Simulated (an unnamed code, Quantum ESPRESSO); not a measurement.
**AlAs (zinc blende): bulk modulus from a few volumes**

How stiff is zinc blende AlAs under hydrostatic load? Each row scales the relaxed cell evenly and relaxes the atoms. The phase is followed to these pressures whether or not it stays the stable one.

Calculated with Quantum ESPRESSO 7.5, PBEsol, PseudoDojo 0.4.1 norm-conserving potentials, cutoff 1170 eV, Fermi–Dirac smearing 0.02 eV, k-mesh 8×8×8, no spin polarisation, no spin-orbit coupling.

Reference cell, relaxed at zero pressure with PBEsol (F-43m): a = 4.0122 Å, b = 4.0122 Å, c = 4.0122 Å, α = 60.00°, β = 60.00°, γ = 60.00°.

```
atom       x       y       z
  As  0.7500  0.7500  0.7500
  Al  0.0000  0.0000  0.0000
```

| V (Å³/atom) | V/V0 | P (GPa) | E − E0 (meV/atom) |
| --- | --- | --- | --- |
| 21.4655 | 0.9400 | 5.085 | 20.6 |
| 21.9222 | 0.9600 | 3.207 | 8.8 |
| 22.3789 | 0.9800 | 1.525 | 2.1 |
| 23.7490 | 1.0400 | −2.598 | 7.6 |
| 24.2058 | 1.0600 | −3.706 | 16.6 |

V0 = 22.8356 Å³ an atom, where the residual pressure P0 is +0.001 GPa. **Question.** Fit the Birch–Murnaghan law and give the pressure and the energy at V = 23.2923 Å³ an atom, a row left out above.

With the Eulerian strain f = ½[(V0/V)^(2/3) − 1] and F = (P − P0)/[3f(1 + 2f)^(5/2)], the third-order law is the line F = B0 + (3/2) B0 (B′ − 4) f.

| f | F (GPa) |
| --- | --- |
| 0.02106 | 72.60 |
| 0.01379 | 72.38 |
| 0.00678 | 72.45 |
| −0.01290 | 71.67 |
| −0.01905 | 71.47 |

A straight line through the 5 rows: the means are 0.001936 for f and 72.114 for F, Σ(Δx)² = 0.00119 and ΣΔxΔy = 0.03418, so the slope is 0.03418/0.00119 = 28.715 and the intercept 72.114 − (28.715)(0.001936) = 72.058.

Hence B0 = 72.1 GPa and B′ = 4 + (28.7)/(1.5 × 72.1) = 4.27. For the withheld volume f = −0.00656, F = 71.87 GPa and P = −1.37 GPa. The run itself gives −1.37 GPa, so the estimate misses by 0.00 GPa, a rounding's worth.

Integrating the same law gives E − E0 = (9/2) B0 V0 f²[1 + (B′ − 4) f] + P0(V0 − V), with 1 GPa Å³ = 6.2415 meV: 2.0 meV an atom. The run itself gives 2.0 meV, so the estimate misses by 0.0 meV, a rounding's worth.

The same fit over all rows at other levels or in other programs gives B0 = 72 GPa with PBEsol (Quantum ESPRESSO, GBRV), 76 GPa with LDA (Quantum ESPRESSO, GBRV) and 72 GPa with PBEsol (unnamed code).

Measured cost of this study's runs, whether or not they are used above (AlAs, 2 atoms), on shared hosts:

| program | run | level | k-mesh | cutoff | hardware | runs | wall time |
| --- | --- | --- | --- | --- | --- | --- | --- |
| unnamed code | cell relaxation | PBEsol | 9×9×9 | 600 eV | 8 threads of Arm Neoverse V2 | 1 | 2 s |
| unnamed code | relaxation of atoms and bands | PBEsol | 8×8×8 | 600 eV | 8 threads of Arm Neoverse V2 | 7 | 1.8 to 1.9 s each |

[Logs are printed without paths, hosts, clocks, repeated set-up lines and the standing remarks that a program may print on its own settings, such as how far it seeks lower states.]
